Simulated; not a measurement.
# Simulated STM of Pb(111)-(2x1)-P, fcc site, part 3 of 3

Wanted: filled- and empty-state images of Pb(111)-(2x1)-P, fcc site.

Plane-wave DFT, LDA, built-in PAW (the session's first sound run).

So far, work function, upper face (eV): step 2 (relaxation) 5.27; step 3 (band densities for the images) 5.26.

### 4. Another functional: hamiltonian.xc = "r2scan"

This step: plane-wave DFT, r2SCAN, built-in PAW; Tersoff-Hamann images, but for the change named below.

The geometry is kept and the functional is r2SCAN; other changes against the main runs: but for the change named below files and cutoff 420 → 500.

The input, input.yaml:

```yaml
crystal:
  lattice:
    - [7.0003571337, 0.0, 0.0]
    - [1.7500892834, 3.0312435567, 0.0]
    - [0.0, 0.0, 27.17776683]
  atoms:
    - { symbol: Pb, position: [0.0, 0.0, 0.3127556452] }
    - { symbol: Pb, position: [0.5, 0.0, 0.3127556452] }
    - { symbol: Pb, position: [0.16666667, 0.33333333, 0.4179108572] }
    - { symbol: Pb, position: [0.66666667, 0.33333333, 0.4179108572] }
    - { symbol: Pb, position: [0.3208187587, 0.6765891963, 0.5219036864] }
    - { symbol: Pb, position: [0.8315643142, 0.6660611593, 0.5167179218] }
    - { symbol: Pb, position: [-0.0680762573, 0.0692244001, 0.6256727248] }
    - { symbol: Pb, position: [0.4578169168, 0.0420447252, 0.6235975134] }
    - { symbol: P, position: [0.1231956272, 0.3779818087, 0.6851256604] }
kpoints:
  mp_grid: { grid: [12, 18, 1] }
hamiltonian:
  xc: r2scan
scf:
  occupations: { method: fermi_dirac, width: 0.05 }
  convergence: { dr2_threshold: 1.0e-09 }
  n_extra_bands: 20
efield:
  axis: 3
  dipole_correction: true
  ramp_position: 0.97
  ramp_width: 0.06
output:
  band_densities: [{ e_range: [-1.0, 0] }, { e_range: [0, 1.0] }]
  write_potential: true
  write_density: true
  volumetric_format: npy
```

Launch:

```
> dft run input.yaml --threads 4 --pin off --max-ram 6144MiB --backend cpu --events-out ev --progress --plain --runs-dir out
```

Numbers of over 12 decimals in the logs are rounded to 6 here.

Log:

```text
[...]
Crystal: 9 atoms, lattice volume = 576.706 Å³
Basis set: ecut = 500 eV, 14653 PW (Γ), exchange–correlation on 216×108×800 points (64 copies of the dense FFT grid, shifted against one another)
Bands: 79, of which v1, the nominal top of the filled ones, is band 59 counted from 1 (58 counted from 0)
Symmetry: 1 space group operations
[...]
k-points: 110 of 216 (time reversal used)
[...]
SCF iter   1: F=—  HF=-96124.360712 eV  |F-HF|=—  |Δ(HF+E_count)|=         —  Δρ=4.77e-3  dr2=6.45e-1  dr2_τ=1.65e-2  ethr=1.77e-3  p=-0.154 e·Å  D=-4.82e-2 V/Å  ΔV_dip=1.31 eV  dr2_dipole=3.08e-1  V_vac-E_F(+/−)=5.13/3.82 eV  ⟨swp⟩=8.7  Hψ=41808  notcnv=0  defer=635
[...]
SCF iter  10: F=-96124.365133 eV  HF=-96124.365133 eV  |F-HF|=2.18e-10  |Δ(HF+E_count)|=   1.82e-9  Δρ=1.60e-7  dr2=4.84e-10  dr2_τ=9.90e-12  ethr=1.00e-12  p=-0.165 e·Å  D=-5.17e-2 V/Å  ΔV_dip=1.40 eV  dr2_dipole=2.26e-10  V_vac-E_F(+/−)=5.20/3.80 eV  ⟨swp⟩=16.4  Hψ=45276  notcnv=0
SCF 1 converged in 10 iterations: F = -96124.365133 eV  dr2 = 4.84e-10
[...]
WARN: The input density's exchange-correlation potential varies sharply where the density is thin. Do not read a vacuum level from v_tot or v_xc, or from such a field of the output density. On a cell that repeats whose density bears no net charge and no dipole along the vacuum's axis use v_es (v_loc + v_h of the components); under efield.dipole_correction with no amplitude use v_es + v_field, which holds any external [...]
SCF converged after 10 iterations
Free energy (F): -96124.365133 eV
[...]
Internal energy: -96124.330422 eV  (E = F + TS)
E sigma→0 (E₀):  -96124.347778 eV
Entropy (-TS):   -0.034711 eV (-3.857 meV/atom)
Fermi energy:    2.328493 eV
Dipole field:    D = -0.051684 V/Å  (p = -0.164720 e·Å, saw-weighted, corrected)
Work function:   Φ+ = 5.1999 eV   Φ− = 3.7952 eV
[...]
--- Band table (eV; the first three rows and the last of 110) ---
  k-point 0: bands = [... 55 lower, 1.1513, 2.5351, 3.2135, 3.4973, 3.9028, 4.6562, 5.1715, 5.7561, ... 16 higher]
  k-point 1: bands = [... 55 lower, 1.2016, 2.2373, 3.1759, 3.5287, 3.9396, 4.3393, 5.2056, 5.3241, ... 16 higher]
  k-point 2: bands = [... 55 lower, 1.3086, 1.6521, 2.9624, 3.4440, 3.6886, 4.0651, 4.6125, 5.3150, ... 16 higher]
  k-point 109: bands = [... 55 lower, 0.6899, 0.7896, 0.9603, 1.2480, 1.4767, 1.6341, 2.7180, 2.8053, ... 16 higher]
--- Band densities, each state counted as filled ---
  window                                       electrons  max residual (eV)  cut levels
  e_range: [-1, 0]                              4.490741             6.0e-6           0
  e_range: [0, 1]                               4.453704             5.0e-4           0
```

It took 7.1 min on 4 threads of Arm Neoverse V1, shared host; peak memory 5.1 GiB.

This step gave:

- energy at zero smearing: -96124.3478 eV
- work function, upper face: 5.200 eV
- work function, lower face: 3.795 eV
- dipole along the normal: -0.1647 e·Å
- decay constant at -1 V: 1.356 Å⁻¹
- decay constant at +1 V: 1.243 Å⁻¹
- step between the vacuum levels: 1.405 eV

Tip height over the top atom over a1 and a2. Constant current at the density 4.797e-05 e/Å^3, sample bias -1 V.

Values in Å, 12 rows by 16 columns, each cell a mean:
```
3.09 3.14 3.18 3.18 3.14 3.06 2.90 2.67 2.38 2.09 1.99 2.13 2.41 2.68 2.86 2.99
3.13 3.16 3.16 3.14 3.08 2.99 2.84 2.62 2.34 2.08 2.00 2.16 2.46 2.74 2.93 3.05
3.19 3.21 3.19 3.13 3.04 2.93 2.77 2.54 2.28 2.04 1.99 2.17 2.49 2.79 2.98 3.11
3.25 3.27 3.24 3.16 3.04 2.90 2.70 2.46 2.20 1.99 1.96 2.15 2.49 2.81 3.02 3.16
3.29 3.32 3.30 3.22 3.09 2.91 2.67 2.39 2.11 1.93 1.92 2.11 2.46 2.80 3.03 3.19
3.31 3.35 3.35 3.28 3.15 2.97 2.70 2.37 2.06 1.88 1.88 2.06 2.40 2.77 3.01 3.19
3.31 3.37 3.38 3.32 3.21 3.03 2.77 2.42 2.07 1.85 1.85 2.00 2.33 2.71 2.98 3.17
3.29 3.36 3.39 3.35 3.25 3.09 2.84 2.50 2.13 1.87 1.84 1.96 2.26 2.64 2.92 3.13
3.24 3.33 3.37 3.35 3.27 3.13 2.91 2.59 2.22 1.91 1.85 1.95 2.21 2.56 2.85 3.07
3.19 3.29 3.34 3.34 3.27 3.15 2.94 2.65 2.30 1.97 1.88 1.98 2.21 2.52 2.79 3.01
3.13 3.23 3.29 3.30 3.25 3.14 2.95 2.68 2.35 2.03 1.92 2.03 2.26 2.54 2.77 2.96
3.09 3.18 3.23 3.25 3.20 3.11 2.94 2.69 2.38 2.07 1.96 2.08 2.34 2.60 2.79 2.95
```
Columns: a1 from 0 to 0.963; rows upwards: a2 from 0 to 0.963.

Tip height over the top atom over a1 and a2. Constant current at the density 3.142e-05 e/Å^3, sample bias +1 V.

Ten even steps from '_' (2.35 Å) to '@' (3.36 Å):
```
****########%%######**++++--::....____..::----==++++**
******##############**++==--::....____..::--====++++**
****##############****++==--::....____..::--==++++****
##############******++++==--::....____..::--==++******
############********++++==--::....____..::--==++****##
############******++++====--::....____..::--==++**####
%%%%%%%%####******++++==--::::..______..::--==++**####
%%%%%%%%%%####**++++====--::....______..::--==++**##%%
%%%%%%%%%%####****++==----::....______..::--==****##%%
%%@@@@%%%%%%##****++==--::::..________..::--==**####%%
%%@@@@@@@@%%%%##**++==--::::..________..::--==++####%%
@@@@@@@@@@%%%%##**++==--::....________..::--==++**##%%
@@@@@@@@@@@@%%####**++--::....________....--==++**##%%
@@@@@@@@@@@@%%%%##**++==::....__________..--==++**##%%
@@@@@@@@@@@@@@%%##**++==--::..__________..::==++**##%%
%%@@@@@@@@@@@@%%####++==--::..__________..::--++**##%%
%%@@@@@@@@@@@@%%%%##**++--::..__________..::--==**##%%
%%@@@@@@@@@@@@@@%%##**++==::..__________..::--==++**##
%%@@@@@@@@@@@@@@%%##**++==::..__________..::--==++**##
%%%%@@@@@@@@@@@@%%##**++==--..__________....::==++**##
##%%@@@@@@@@@@@@%%####++==--::..________....::--==++**
##%%%%@@@@@@@@@@%%%%##**==--::..________..::::--==++**
####%%%%@@@@@@@@%%%%##**++--::..________..::::--==++**
**##%%%%@@@@@@%%%%####**++--::..________..::::--==++**
**####%%%%%%%%%%%%####**++--::..______....::----==++++
****####%%%%%%%%%%####**++==::....____....::--====++++
****####%%%%%%%%####****++==::....____..::::--====++++
```
Columns: a1 from 0 to 0.963; rows upwards: a2 from 0 to 0.963.

The work function comes to 5.20 eV, -0.06 eV from the first level.

### 5. Another functional: hamiltonian.xc = "rpbe"

This step: plane-wave DFT, RPBE, built-in PAW; Tersoff-Hamann images, but for the change named below.

The geometry is kept and the functional is RPBE; other changes against the main runs: but for the change named below files.

input.yaml: that of step 4 with these lines changed.

```diff
@@ -18,3 +18,3 @@
 hamiltonian:
-  xc: r2scan
+  xc: rpbe
 scf:
```

Log:

```text
[...]
Crystal: 9 atoms, lattice volume = 576.706 Å³
Basis set: ecut = 420 eV, 11225 PW (Γ)
Bands: 79, of which v1, the nominal top of the filled ones, is band 59 counted from 1 (58 counted from 0)
Symmetry: 1 space group operations
[...]
k-points: 110 of 216 (time reversal used)
[...]
SCF iter   1: F=—  HF=-96130.671305 eV  |F-HF|=—  |Δ(HF+E_count)|=         —  Δρ=2.33e-3  dr2=7.56e-1  ethr=1.77e-3  p=-0.154 e·Å  D=-4.82e-2 V/Å  ΔV_dip=1.31 eV  dr2_dipole=4.29e-1  V_vac-E_F(+/−)=4.92/3.61 eV  ⟨swp⟩=8.7  Hψ=41937  notcnv=0  defer=668
[...]
SCF iter  10: F=-96130.648513 eV  HF=-96130.648513 eV  |F-HF|=1.16e-10  |Δ(HF+E_count)|=  7.42e-10  Δρ=1.64e-7  dr2=2.33e-10  ethr=1.00e-12  p=-0.161 e·Å  D=-5.06e-2 V/Å  ΔV_dip=1.37 eV  dr2_dipole=7.91e-12  V_vac-E_F(+/−)=4.96/3.59 eV  ⟨swp⟩=3.2  Hψ=16635  notcnv=0
SCF 1 converged in 10 iterations: F = -96130.648513 eV  dr2 = 2.33e-10
[...]
SCF converged after 10 iterations
Free energy (F): -96130.648513 eV
[...]
Internal energy: -96130.611293 eV  (E = F + TS)
E sigma→0 (E₀):  -96130.629903 eV
Entropy (-TS):   -0.037220 eV (-4.136 meV/atom)
Fermi energy:    2.544031 eV
Dipole field:    D = -0.050591 V/Å  (p = -0.161236 e·Å, saw-weighted, corrected)
Work function:   Φ+ = 4.9613 eV   Φ− = 3.5863 eV
[...]
--- Band table (eV; the first three rows and the last of 110) ---
  k-point 0: bands = [... 55 lower, 1.4446, 2.7599, 3.3504, 3.6482, 4.0107, 4.8061, 5.1389, 5.6604, ... 16 higher]
  k-point 1: bands = [... 55 lower, 1.4789, 2.4652, 3.3347, 3.6630, 4.0593, 4.4729, 5.1909, 5.3908, ... 16 higher]
  k-point 2: bands = [... 55 lower, 1.5653, 1.9000, 3.1562, 3.5892, 3.7996, 4.1977, 4.6955, 5.3134, ... 16 higher]
  k-point 109: bands = [... 55 lower, 1.0021, 1.0685, 1.2289, 1.4758, 1.7397, 1.9112, 2.9055, 2.9765, ... 16 higher]
--- Band densities, each state counted as filled ---
  window                                       electrons  max residual (eV)  cut levels
  e_range: [-1, 0]                              4.879630             6.0e-6           0
  e_range: [0, 1]                               4.731481             2.4e-4           0
```

The job ended after 4 min (4 threads; peak memory 4.9 GiB; 16 min of CPU time).

This step gave:

```
energy at zero smearing        : -96130.6299 eV
work function, upper face      : 4.961 eV
work function, lower face      : 3.586 eV
dipole along the normal        : -0.1612 e·Å
decay constant at -1 V         : 1.299 Å⁻¹
decay constant at +1 V         : 1.176 Å⁻¹
step between the vacuum levels : 1.375 eV
```

Tip height over the top atom over a1 and a2. Constant current at the density 7.408e-05 e/Å^3, sample bias -1 V.

Ten even steps from '0' (1.75 Å) to '9' (3.40 Å):
```
888888887765431112345677
888888887765421112355677
888888887665421112456677
888888877665321112456778
888888877654321112456778
899888876654321112456788
999988876654321112456788
999998876654211012456788
999998876543210012456788
999999876643210012356788
999999887643210002356788
999999887653200001356788
999999987653200001346788
999999987654200001245788
999999987654210001245678
999999988764210001245678
999999988764310001235678
899999988765310001235678
899999998765320001234677
889999988765321001234567
889999988765421001234567
889999988765421011245567
888999988765421112345667
788899888765421112345667
```
Columns: a1 from 0 to 0.958; rows upwards: a2 from 0 to 0.958.

Tip height over the top atom over a1 and a2. Constant current at the density 5.128e-05 e/Å^3, sample bias +1 V.

Ten even steps from '0' (2.28 Å) to '9' (3.38 Å):
```
667777777654321111234556
677777776654321111234566
777777776654321112345566
777777666554321112345667
777777665543221112345677
888777665543211012345677
888877665443211012345678
888887665432210011345678
899888765432110001345678
999988765432100001245678
999998775432100001245678
999999876532100001235678
999999876542100001235678
999999887542100000234678
899999987643100000134578
899999987653200000124567
899999987653210000123567
889999987654210000123467
789999987654210000123456
788999988754310000123456
778899987754321001123456
678888887764321001223456
677888887654321001233455
677788887654321011234456
```
Columns: a1 from 0 to 0.958; rows upwards: a2 from 0 to 0.958.

The work function comes to 4.96 eV, -0.30 eV from the first level.

### 6. A changed input

This step: plane-wave DFT, LDA, built-in PAW; Tersoff-Hamann images.

A run with a changed input: it repeats the earlier run that gave the images with kpoints.mp_grid.grid from [12, 18, 1] to [3, 5, 1]; its output block differs too.

input.yaml: that of step 5 with these lines changed.

```diff
@@ -16,5 +16,5 @@
 kpoints:
-  mp_grid: { grid: [12, 18, 1] }
+  mp_grid: { grid: [3, 5, 1] }
 hamiltonian:
-  xc: rpbe
+  xc: lda
 scf:
```

Log:

```text
[...]
Crystal: 9 atoms, lattice volume = 576.706 Å³
Basis set: ecut = 420 eV, 11225 PW (Γ)
Bands: 79, of which v1, the nominal top of the filled ones, is band 59 counted from 1 (58 counted from 0)
Symmetry: 1 space group operations
[...]
k-points: 8 of 15 (time reversal used)
[...]
SCF iter   1: F=—  HF=-93542.774115 eV  |F-HF|=—  |Δ(HF+E_count)|=         —  Δρ=4.48e-3  dr2=4.46e-1  ethr=1.77e-3  p=-0.154 e·Å  D=-4.82e-2 V/Å  ΔV_dip=1.31 eV  dr2_dipole=5.57e-2  V_vac-E_F(+/−)=5.36/4.05 eV  ⟨swp⟩=9.0  Hψ=3091  notcnv=0  defer=59
[...]
SCF iter  11: F=-93542.719455 eV  HF=-93542.719455 eV  |F-HF|=1.46e-11  |Δ(HF+E_count)|=  1.16e-10  Δρ=5.71e-8  dr2=4.77e-11  ethr=1.00e-12  p=-0.129 e·Å  D=-4.06e-2 V/Å  ΔV_dip=1.10 eV  dr2_dipole=1.54e-12  V_vac-E_F(+/−)=5.15/4.05 eV  ⟨swp⟩=17.1  Hψ=3298  notcnv=0
SCF 1 converged in 11 iterations: F = -93542.719455 eV  dr2 = 4.77e-11
[...]
SCF converged after 11 iterations
Free energy (F): -93542.719455 eV
[...]
Internal energy: -93542.684114 eV  (E = F + TS)
E sigma→0 (E₀):  -93542.701785 eV
Entropy (-TS):   -0.035341 eV (-3.927 meV/atom)
Fermi energy:    2.155964 eV
Dipole field:    D = -0.040618 V/Å  (p = -0.129453 e·Å, saw-weighted, corrected)
Work function:   Φ+ = 5.1500 eV   Φ− = 4.0461 eV
[...]
--- Band table (eV; the first three rows and the last of 8) ---
  k-point 0: bands = [... 55 lower, 0.9810, 2.1974, 2.9271, 3.2574, 3.5837, 4.4077, 4.6348, 5.3475, ... 16 higher]
  k-point 1: bands = [... 55 lower, 0.9997, 1.3756, 1.9855, 2.7112, 2.9723, 3.1301, 3.4346, 3.8869, ... 16 higher]
  k-point 2: bands = [... 55 lower, 0.1236, 0.6706, 0.9906, 1.2543, 2.2681, 2.5996, 3.2395, 3.5936, ... 16 higher]
  k-point 7: bands = [... 55 lower, 1.5905, 1.8789, 2.1572, 2.3837, 2.6163, 2.8172, 3.0797, 3.7748, ... 16 higher]
--- Band densities, each state counted as filled ---
  window                                       electrons  max residual (eV)  cut levels
  e_range: [-1, 0]                              4.266667             3.5e-6           0
  e_range: [0, 1]                               5.333333             4.3e-4           0
```

The job ended after 18 s (4 threads; peak memory 1.3 GiB).

| quantity | this run | earlier run | difference |
| --- | --- | --- | --- |
| work function, upper face (eV) | 5.150 | 5.259 | -0.11 |
| work function, lower face (eV) | 4.046 | 4.047 | -9.1e-4 |
| dipole along the normal (e·Å) | -0.1295 | -0.1421 | 0.013 |
| decay constant at -1 V (Å⁻¹) | 1.338 | 1.340 | -0.0018 |
| corrugation at -1 V, setpoint from 3 Å (Å) | 1.768 | 1.601 | 0.17 |
| decay constant at +1 V (Å⁻¹) | 1.164 | 1.225 | -0.061 |
| corrugation at +1 V, setpoint from 3 Å (Å) | 0.9353 | 1.060 | -0.12 |

What moves beyond 0.01 in its unit (for the dipole 0.5 % and 5e-5 e·Å, for corrugations under 0.1 Å a tenth of their size): dipole along the normal (+0.0127 e·Å), corrugation at -1 V, setpoint from 3 Å (+0.166 Å), corrugation at +1 V, setpoint from 3 Å (-0.125 Å), work function, upper face (-0.109 eV) and decay constant at +1 V (-0.0611 Å⁻¹).

The change shows in the results, which are not taken further.

### 7. Results

| Quantity | Value |
| --- | --- |
| work function | 5.26 eV |
| filled states, sample bias -0.3 V, setpoint the mean density at 3 Å | corrugation 1.2 Å, highest over P |
| filled states, sample bias -0.3 V, setpoint the mean density at 5 Å | corrugation 0.55 Å, highest over P |
| filled states, sample bias -1 V, setpoint the mean density at 3 Å | corrugation 1.6 Å, highest over P |
| filled states, sample bias -1 V, setpoint the mean density at 5 Å | corrugation 0.80 Å, highest over P |
| filled states, sample bias -2 V, setpoint the mean density at 3 Å | corrugation 1.4 Å, highest over P |
| filled states, sample bias -2 V, setpoint the mean density at 5 Å | corrugation 0.73 Å, highest over P |
| empty states, sample bias +0.3 V, setpoint the mean density at 3 Å | corrugation 0.86 Å, highest over P |
| empty states, sample bias +0.3 V, setpoint the mean density at 5 Å | corrugation 0.32 Å, highest over P |
| empty states, sample bias +1 V, setpoint the mean density at 3 Å | corrugation 1.1 Å, highest over P |
| empty states, sample bias +1 V, setpoint the mean density at 5 Å | corrugation 0.56 Å, highest over P |
| empty states, sample bias +2 V, setpoint the mean density at 3 Å | corrugation 1.0 Å, highest over P |
| empty states, sample bias +2 V, setpoint the mean density at 5 Å | corrugation 0.53 Å, highest over P |

The bright spots lie over P in the filled states and over P in the empty states, with corrugations from 0.32 to 1.6 Å. Between 3 and 5 Å the density falls as exp(−2κz) with κ from 1.15 to 1.38 Å⁻¹, so the current drops by a factor of 10.0 to 16 per ångström. The Tersoff-Hamann model takes an s-wave tip and leaves out forces between tip and sample. The in-plane cell was held at the value typed in, not relaxed. Spin-orbit coupling is left out, which matters for the bands of elements this heavy.

[Logs are printed without paths, hosts, clocks, repeated set-up lines and the standing remarks that a program may print on its own settings, such as how far it seeks lower states.]

[Hosts, paths, dates, database ids (printed as entryN), source tags and the programs' standing remarks are cut or masked in the printed files.]
